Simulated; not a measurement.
# Moving the knobs of a GW run on In2S3 (alpha (ferroelectric) quintuple layer)

Aim: change settings of a G0W0 run on In2S3 (alpha (ferroelectric) quintuple layer) and see what moves.

Main program and level: unnamed code; G0W0 on PBE, plane waves, PAW.

In doubt: GW ran without a cut-off Coulomb interaction for the vacuum (step 4), so the values of those runs are not to be relied on.

## Step 1: The structure

The cell holds 5 atoms: 3 S and 2 In. Cell: a = 3.928 Å, b = 3.928 Å, c = 36.000 Å, α = 90.0°, β = 90.0°, γ = 120.0°. Vacuum lies along c.

The structure was relaxed with PBE. The runs that relaxed it are not among those shown. The default PAW set here is soft_2. Its files were made with PBE. The Coulomb interaction is cut off across the vacuum.

## Step 2: The base run: 3×3×1 mesh, 266 empty bands, screening to 39 eV

G0W0 replaces the xc potential by the self-energy, built once from these orbitals. Only a window of levels is corrected, while the sums run over the empty bands that the input names.

input.yaml

```yaml
crystal:
  lattice:
    - [3.9280832381, 0.0, 0.0]
    - [-1.9640416191, 3.4018198724, 0.0]
    - [0.0, 0.0, 36.0]
  atoms:
    - { symbol: S, position: [0.0, 0.0, 0.5887208904] }
    - { symbol: In, position: [0.3333333333, 0.6666666667, 0.5569093653] }
    - { symbol: S, position: [0.3333333333, 0.6666666667, 0.489955579] }
    - { symbol: In, position: [0.6666666667, 0.3333333333, 0.4447571059] }
    - { symbol: S, position: [0.0, 0.0, 0.4112791096] }
  periodic: [true, true, false]
kpoints:
  mp_grid: { grid: [3, 3, 1] }
hamiltonian:
  xc: pbe
scf:
  occupations: { method: fixed }
gw:
  n_empty_bands: 266
  ecut_chi: 39.0
  qp_bands: [v2, c2]
  qp_kpoints: band_edges
  screening: { model: contour_deformation }
```

Run with:

```sh
> dft run input.yaml --threads 8 --pin off --max-ram 17510MiB --backend cpu --events-out ev --progress --plain --runs-dir out
```

Numbers of over 12 decimals in the logs are rounded to 6 here.

Output:

```text
Engine: dft, x86_64-unknown-linux-gnu
Pseudopotentials: kind: paw
Pseudopotential: S, paw, valence charge 6, recommended cutoff 420 eV (normal), S.paw
Pseudopotential: In, paw, valence charge 13, recommended cutoff 420 eV (normal), In.paw
Functional definition: PBE
  parameter kappa = 0.804
  parameter beta = 0.066725
  exchange = pbe_x(kappa = kappa, mu = beta*pi^2/3)
  correlation = pbe_c(beta = beta)
Crystal: 5 atoms, lattice volume = 481.055 Å³
Basis set: ecut = 420 eV, 9529 PW (Γ)
Bands: 27, of which v1, the nominal top of the filled ones, is band 22 counted from 1 (21 counted from 0)
Symmetry: 6 space group operations
Space group: P3m1 (ITA 156), of the structure as read, at distance tolerance 7.8e-5 Å
k-points: 3 of 9 (time reversal used)
Non-local potential: S, projectors of the file, l = 0: 2, l = 1: 2, l = 2: 2
Non-local potential: In, projectors of the file, l = 0: 2, l = 1: 2, l = 2: 2, l = 3: 2
PAW form: soft (Blöchl's): semilocal exchange-correlation on the pseudo side does not see the compensation charge
PAW one-centre angular grid: S, 110 points (default); XC on 64 Gauss nodes
PAW one-centre angular grid: In, 590 points (default); XC on 64 Gauss nodes
Initial density: superposition of atomic densities (neutral atoms: chi_scale 0, normalization atom), corrected by the library's trained network
Initial wavefunctions: pseudopotential atomic-orbital guess
Functional: x = pbe(κ = 0.804, μ = 0.219515), c = pbe(β = 0.066725)
SCF iter   1: F=—  HF=-13904.296226 eV  |F-HF|=—  |Δ(HF+E_count)|=         —  Δρ=1.10e-3  dr2=1.11e-2  ethr=1.77e-3  ⟨swp⟩=7.0  Hψ=412  notcnv=0  defer=9
preconditioner: auto → Resta (q_TF=auto, 1.831 Å⁻¹)  ε∞=1.8  [insulator: Δε(μ)=1.261 eV  Ē_g=12.958 eV  n_scr=20 (ndim 8)  ℏωp=11.2 eV  f_vac=0.723  ε∞_Penn≈1.8  vacuum switching on, ρ_ref=1.2e-2 e/Å³]
SCF iter   2: F=—  HF=-13904.296362 eV  |F-HF|=—  |Δ(HF+E_count)|=   1.36e-4  Δρ=6.31e-4  dr2=1.07e-2  ethr=2.53e-5  ⟨swp⟩=4.3  Hψ=234  notcnv=0  defer=9
SCF iter   3: F=—  HF=-13904.295767 eV  |F-HF|=—  |Δ(HF+E_count)|=   5.95e-4  Δρ=3.89e-4  dr2=3.82e-3  ethr=2.44e-5  ⟨swp⟩=3.0  Hψ=100  notcnv=0  defer=9
SCF iter   4: F=—  HF=-13904.295753 eV  |F-HF|=—  |Δ(HF+E_count)|=   1.45e-5  Δρ=2.21e-4  dr2=3.81e-4  ethr=8.68e-6  ⟨swp⟩=2.3  Hψ=91  notcnv=0  defer=9
SCF iter   5: F=—  HF=-13904.296005 eV  |F-HF|=—  |Δ(HF+E_count)|=   2.52e-4  Δρ=9.28e-5  dr2=5.91e-5  ethr=8.65e-7  ⟨swp⟩=3.3  Hψ=151  notcnv=0  defer=9
SCF iter   6: F=—  HF=-13904.296079 eV  |F-HF|=—  |Δ(HF+E_count)|=   7.36e-5  Δρ=2.89e-5  dr2=4.88e-6  ethr=1.34e-7  ⟨swp⟩=3.0  Hψ=154  notcnv=0  defer=9
SCF iter   7: F=—  HF=-13904.296082 eV  |F-HF|=—  |Δ(HF+E_count)|=   3.53e-6  Δρ=9.36e-6  dr2=5.34e-7  ethr=1.11e-8  ⟨swp⟩=3.3  Hψ=195  notcnv=0  defer=9
SCF iter   8: F=-13904.296083 eV  HF=-13904.296083 eV  |F-HF|=7.10e-8  |Δ(HF+E_count)|=   5.87e-7  Δρ=2.80e-6  dr2=4.87e-8  ethr=2.27e-10  ⟨swp⟩=16.0  Hψ=515  notcnv=0
SCF 1 converged in 8 iterations: F = -13904.296083 eV  dr2 = 4.87e-8
[...]
NSCF: frozen V_eff on 3 k-points
G₀W₀ screening: q 1/3
[... further progress lines ...]
NSCF: frozen V_eff on 1 k-points
SCF converged after 8 iterations
Free energy (F): -13904.296083 eV
Harris-Foulkes:  -13904.296083 eV  (|F-HF|=7.10e-8)
Internal energy: -13904.296083 eV  (E = F + TS)
E sigma→0 (E₀):  -13904.296083 eV
Fermi energy:    -6.338763 eV
--- Per-component energies (eV) ---
  E_band       = -665.330241
  E_kinetic    = 805.322380
  E_local      = -85677.389958  (includes V_loc(G=0)·N_el)
  E_nonlocal   = 823.058283
  E_hartree    = 42235.106951
  E_xc         = -719.006441
  E_vxc        = -457.258279  (∫ρ·V_xc dr)
  E_paw        = -10115.861417  (= ΣΔE_a)
  E_vpaw       = -629.271681  (= ΣTr[D̂ρ^β])
  E_aug_tail   = 0.000057  (compensation charges beyond the density's cutoff)
  E_ewald      = 38744.474062
  E_smearing   = -0.000000  (= −TS)
  E_closure    = -0.000000  (closes the sum)
  Σ components = -13904.296083   (vs F -13904.296083, Δ=0.00e0)
--- Band table (eV) ---
  k-point 0: bands = [... 18 lower, -6.6463, -6.6463, -6.3504, -6.3504, -5.1114, -3.6672, -2.0460 (-2.0460°), -1.0807, ... 1 higher]
  k-point 1: bands = [... 18 lower, -7.8038, -7.6851, -6.7570, -6.3388, -3.9995, -3.4365, -2.6247, -0.8734, ... 1 higher]
  k-point 2: bands = [... 18 lower, -8.2988, -8.2262, -7.6108, -6.4317, -3.3562, -3.2045, -1.8085, -0.9012, ... 1 higher]
  ° read free of the cell's end (the report's vacuum.weakly_bound_levels)
--- G₀W₀: contour deformation, 6 samples at zero and on the imaginary axis and 1 off it, 9 q-points, 266 empty bands' worth ---
  eigenvalues of the whole cell's RPA ε∞ on this k-mesh (on a slab, of 1 + 4πα/V) = 1.2117, 3.3628, 3.3628; static W/v taken at q = 0 is 0.450675
  bands read: the sum over 288 bands ends inside a degenerate multiplet in 1 slot, whose members it reads at an even weight; the widest, k=0: bands 288 to 289 (counted from 1) at 1/2 each
  gw.qp_kpoints: band_edges: 3 of 3 stored k-points solved, in 1 pass; an edge of the gap read off the rows below is read off those points alone
    ik  band        ε_KS         Σx   Σc(E_QP)       V_xc       Z   E_QP_lin       E_QP  E_QP is
     0    21     -6.3504   -18.8780     2.7081   -15.9686  0.7116    -6.5532    -6.5516  root
     0    22     -6.3504   -18.8780     2.7081   -15.9686  0.7116    -6.5532    -6.5516  root
     0    23     -5.1114    -9.9749    -2.9655   -13.5395  0.7528    -4.4999    -4.5123  root
     0    24     -3.6672    -9.6978    -3.5121   -14.0030  0.7511    -2.8469    -2.8741  root
     1    21     -6.7570   -17.3457     2.6791   -14.4771  0.6932    -6.9484    -6.9465  root
     1    22     -6.3388   -18.5285     2.6676   -15.6623  0.7168    -6.5388    -6.5373  root
     1    23     -3.9995    -9.6333    -3.3564   -13.7865  0.7503    -3.1753    -3.2027  root
     1    24     -3.4365    -9.4996    -3.4247   -13.7127  0.7485    -2.6207    -2.6482  root
     2    21     -7.6108   -17.6017     2.5385   -14.8751  0.7352    -7.8032    -7.7989  root
     2    22     -6.4317   -17.6196     2.7110   -14.6942  0.7012    -6.6480    -6.6460  root
     2    23     -3.3562    -8.9053    -3.2874   -12.8715  0.7529    -2.6592    -2.6774  root
     2    24     -3.2045   -10.6505    -3.4997   -15.0974  0.7433    -2.2105    -2.2573  root
```

It took 15 s on 8 threads of Intel Xeon 6975P-C (Granite Rapids), shared host; peak memory 2.9 GiB.

This step gave:

| Property | Result |
| --- | --- |
| bands summed | 288 |
| plane waves in the screening matrix | 217 |
| q-points in the mesh | 9 |
| G0W0 gap on the mesh | 2.025 eV |
| k of the valence top | 0, 0.3333, 0 |
| k of the conduction bottom | 0, 0, 0 |
| starting gap on the mesh | 1.227 eV |
| Z at the valence top | 0.7168 |
| Z at the conduction bottom | 0.7528 |
| least direct G0W0 gap on the computed points | 2.039 eV |

The gap on the mesh goes from 1.23 eV to 2.03 eV, a correction of +0.80 eV. Between the two edge states, bare exchange in place of the xc potential would open the gap by 6.43 eV, and correlation takes back 5.63 eV.

## Step 3: Variant: taller cell

The cell differs from the one that the last finished run ended in (c 36.000 → 48.000 Å).

input.yaml

```yaml
crystal:
  lattice:
    - [3.9280832381, 0.0, 0.0]
    - [-1.9640416191, 3.4018198724, 0.0]
    - [0.0, 0.0, 48.0]
  atoms:
    - { symbol: S, position: [0.0, 0.0, 0.5665406678] }
    - { symbol: In, position: [0.3333333333, 0.6666666667, 0.542682024] }
    - { symbol: S, position: [0.3333333333, 0.6666666667, 0.4924666842] }
    - { symbol: In, position: [0.6666666667, 0.3333333333, 0.4585678294] }
    - { symbol: S, position: [0.0, 0.0, 0.4334593322] }
  periodic: [true, true, false]
kpoints:
  mp_grid: { grid: [3, 3, 1] }
hamiltonian:
  xc: pbe
scf:
  occupations: { method: fixed }
gw:
  n_empty_bands: 354
  ecut_chi: 39.0
  qp_bands: [v2, c2]
  qp_kpoints: band_edges
  screening: { model: contour_deformation }
```

Output:

```text
[...]
Crystal: 5 atoms, lattice volume = 641.406 Å³
Basis set: ecut = 420 eV, 12713 PW (Γ)
Bands: 27, of which v1, the nominal top of the filled ones, is band 22 counted from 1 (21 counted from 0)
[... 1 set-up line as in the run before ...]
[...]
k-points: 3 of 9 (time reversal used)
[...]
SCF iter   1: F=—  HF=-13904.295113 eV  |F-HF|=—  |Δ(HF+E_count)|=         —  Δρ=9.55e-4  dr2=1.13e-2  ethr=1.77e-3  ⟨swp⟩=6.7  Hψ=402  notcnv=0  defer=9
[...]
SCF iter   9: F=-13904.296159 eV  HF=-13904.296159 eV  |F-HF|=1.28e-8  |Δ(HF+E_count)|=   6.76e-8  Δρ=9.42e-7  dr2=6.10e-9  ethr=2.27e-10  ⟨swp⟩=17.3  Hψ=447  notcnv=0
SCF 1 converged in 9 iterations: F = -13904.296159 eV  dr2 = 6.10e-9
[...]
NSCF: frozen V_eff on 3 k-points
G₀W₀ screening: q 1/3
[... further progress lines ...]
[...]
SCF converged after 9 iterations
Free energy (F): -13904.296159 eV
[...]
Internal energy: -13904.296159 eV  (E = F + TS)
E sigma→0 (E₀):  -13904.296159 eV
Fermi energy:    -6.338832 eV
[...]
--- Band table (eV) ---
  k-point 0: bands = [... 18 lower, -6.6464, -6.6464, -6.3505, -6.3505, -5.1115, -3.6673, -2.0461 (-2.0460°), -1.0886, ... 1 higher]
  k-point 1: bands = [... 18 lower, -7.8040, -7.6852, -6.7571, -6.3388, -3.9996, -3.4366, -2.6248, -0.8735, ... 1 higher]
  k-point 2: bands = [... 18 lower, -8.2989, -8.2263, -7.6109, -6.4318, -3.3563, -3.2046, -1.8085, -0.9013, ... 1 higher]
  ° read free of the cell's end (the report's vacuum.weakly_bound_levels)
[...]
0    21     -6.3505   -18.8780     2.7040   -15.9686  0.7114    -6.5574    -6.5557  root
     0    22     -6.3505   -18.8780     2.7040   -15.9686  0.7114    -6.5574    -6.5557  root
     0    23     -5.1115    -9.9749    -2.9690   -13.5395  0.7526    -4.5036    -4.5159  root
     0    24     -3.6673    -9.6978    -3.5154   -14.0030  0.7510    -2.8507    -2.8776  root
     1    21     -6.7571   -17.3458     2.6769   -14.4772  0.6930    -6.9507    -6.9488  root
     1    22     -6.3388   -18.5284     2.6633   -15.6623  0.7166    -6.5432    -6.5417  root
     1    23     -3.9996    -9.6333    -3.3616   -13.7866  0.7502    -3.1810    -3.2080  root
     1    24     -3.4366    -9.4996    -3.4293   -13.7127  0.7484    -2.6259    -2.6529  root
     2    21     -7.6109   -17.6017     2.5353   -14.8751  0.7348    -7.8066    -7.8022  root
     2    22     -6.4318   -17.6196     2.7083   -14.6943  0.7011    -6.6509    -6.6488  root
     2    23     -3.3563    -8.9053    -3.2919   -12.8715  0.7528    -2.6641    -2.6820  root
     2    24     -3.2046   -10.6505    -3.5049   -15.0974  0.7431    -2.2165    -2.2626  root
```

Elapsed: 36 s, on 8 threads; peak memory 4.1 GiB; 3 min of CPU time.

The G0W0 gap on the mesh is 2.026 eV.

Against the base:

```
        setting  base  variant
    empty bands   266      354
cell height (Å)  36.0     48.0
```

```
                                    quantity  variant   base
                    starting gap on the mesh    1.227  1.227
                        G0W0 gap on the mesh    2.026  2.025
least direct G0W0 gap on the computed points    2.040  2.039
                        Z at the valence top    0.717  0.717
                  Z at the conduction bottom    0.753  0.753
```

## Step 4: Variant: repeated sheets, Coulomb interaction not cut

The cell differs from the one that the last finished run ended in (c 48.000 → 14.400 Å).

input.yaml

```yaml
crystal:
  lattice:
    - [3.9280832381, 0.0, 0.0]
    - [-1.9640416191, 3.4018198724, 0.0]
    - [0.0, 0.0, 14.4]
  atoms:
    - { symbol: S, position: [0.0, 0.0, 0.721802226] }
    - { symbol: In, position: [0.3333333333, 0.6666666667, 0.6422734132] }
    - { symbol: S, position: [0.3333333333, 0.6666666667, 0.4748889474] }
    - { symbol: In, position: [0.6666666667, 0.3333333333, 0.3618927647] }
    - { symbol: S, position: [0.0, 0.0, 0.278197774] }
  periodic: [true, true, true]
kpoints:
  mp_grid: { grid: [3, 3, 1] }
hamiltonian:
  xc: pbe
scf:
  occupations: { method: fixed }
gw:
  n_empty_bands: 106
  ecut_chi: 39.0
  qp_bands: [v2, c2]
  qp_kpoints: band_edges
  screening: { model: contour_deformation }
```

Output:

```text
[...]
Crystal: 5 atoms, lattice volume = 192.422 Å³
Basis set: ecut = 420 eV, 3805 PW (Γ)
Bands: 27, of which v1, the nominal top of the filled ones, is band 22 counted from 1 (21 counted from 0)
[... 1 set-up line as in the run before ...]
[...]
k-points: 3 of 9 (time reversal used)
[...]
SCF iter   1: F=—  HF=-13904.324842 eV  |F-HF|=—  |Δ(HF+E_count)|=         —  Δρ=2.61e-3  dr2=9.73e-2  ethr=1.77e-3  ⟨swp⟩=5.0  Hψ=308  notcnv=0  defer=9
[...]
SCF iter   7: F=-13904.306171 eV  HF=-13904.306171 eV  |F-HF|=3.41e-8  |Δ(HF+E_count)|=   9.24e-7  Δρ=5.18e-6  dr2=6.61e-8  ethr=2.27e-10  ⟨swp⟩=11.0  Hψ=390  notcnv=0
SCF 1 converged in 7 iterations: F = -13904.306171 eV  dr2 = 6.61e-8
[...]
G₀W₀ screening: q 1/3
[... further progress lines ...]
[...]
SCF converged after 7 iterations
Free energy (F): -13904.306171 eV
[...]
Internal energy: -13904.306171 eV  (E = F + TS)
E sigma→0 (E₀):  -13904.306171 eV
Fermi energy:    1.362805 eV
[...]
--- Band table (eV) ---
  k-point 0: bands = [... 18 lower, 1.0658, 1.0658, 1.3371, 1.3371, 2.6536, 4.0322, 5.6571, 6.8716, ... 1 higher]
  k-point 1: bands = [... 18 lower, -0.0549, 0.0154, 0.9217, 1.3628, 3.7624, 4.2832, 5.1336, 6.8316, ... 1 higher]
  k-point 2: bands = [... 18 lower, -0.5930, -0.4621, 0.0902, 1.2526, 4.3700, 4.5579, 5.9374, 6.8554, ... 1 higher]
[...]
0    21      1.3371   -18.9267     2.8463   -15.9670  0.7176     1.2234     1.2238  root
     0    22      1.3371   -18.9267     2.8463   -15.9670  0.7176     1.2234     1.2238  root
     0    23      2.6536    -9.6853    -3.1172   -13.5431  0.7576     3.4115     3.3943  root
     0    24      4.0322    -9.6221    -3.5363   -13.9801  0.7650     4.8870     4.8538  root
     1    21      0.9217   -17.5421     2.8872   -14.4775  0.6994     0.7430     0.7444  root
     1    22      1.3628   -18.6110     2.8233   -15.6606  0.7218     1.2352     1.2357  root
     1    23      3.7624    -9.5245    -3.4137   -13.8193  0.7554     4.6732     4.6436  root
     1    24      4.2832    -9.4410    -3.4756   -13.7776  0.7532     5.1728     5.1442  root
     2    21      0.0902   -17.8138     2.7439   -14.8942  0.7171    -0.0818    -0.0855  root
     2    22      1.2526   -17.7621     2.8904   -14.6990  0.7071     1.0788     1.0799  root
     2    23      4.3700    -8.8783    -3.3434   -12.9904  0.7572     5.1593     5.1387  root
     2    24      4.5579   -10.4486    -3.5853   -15.0866  0.7478     5.6630     5.6105  root
```

It took 3.8 s on 8 threads; peak memory 0.71 GiB; 15 s of CPU time.

Against the base:

```
        setting               base  variant
    empty bands                266      106
cell height (Å)               36.0     14.4
Coulomb cut-off  across the vacuum     none
```

```
                                    quantity  variant   base
                    starting gap on the mesh    1.291  1.227
                        G0W0 gap on the mesh    2.159  2.025
least direct G0W0 gap on the computed points    2.171  2.039
                        Z at the valence top    0.722  0.717
                  Z at the conduction bottom    0.758  0.753
```

## Step 5: What came out

| Item | Value |
| --- | --- |
| base | 2.03 eV, 15 s |
| taller cell | 2.03 eV, 36 s |
| repeated sheets, Coulomb interaction not cut | 2.16 eV, 3.8 s |

What this shows: Taller cell: the gap moves by +0.001 eV and the time by a factor of 2.5. The variant differs from the base in empty bands and cell height together, so the change can't be laid to one of them. Repeated sheets, Coulomb interaction not cut: the gap moves by +0.13 eV and the time by a factor of 0.26; such settings are too crude to quote. The variant differs from the base in empty bands, cell height and Coulomb cut-off together, so the change can't be laid to one of them. All runs here use a coarse mesh and modest cutoffs; they test settings and are not final values. Mesh or cutoff lie under what a gap needs, so these runs test behaviour and cost; their gaps are not to be quoted. The mesh in the plane is coarse for a sheet; gap and any exciton binding can still move on denser ones. The many-body steps are scalar-relativistic: spin-orbit coupling is not in them.

[Paths, hosts, dates, memory and timing lines, banners, echoed tables and standing remarks are left out of the program output.]

[Logs are printed without paths, hosts, clocks, repeated set-up lines and the standing remarks that a program may print on its own settings, such as how far it seeks lower states.]

[Runs of the session that timed out or met a known fault of the program may be left out.]

[Cells called generated may have been cut or substituted from an entry of the Crystallography Open Database or the Materials Project.]

[Hosts, paths, dates, database ids (printed as entryN), source tags and the programs' standing remarks are cut or masked in the printed files.]
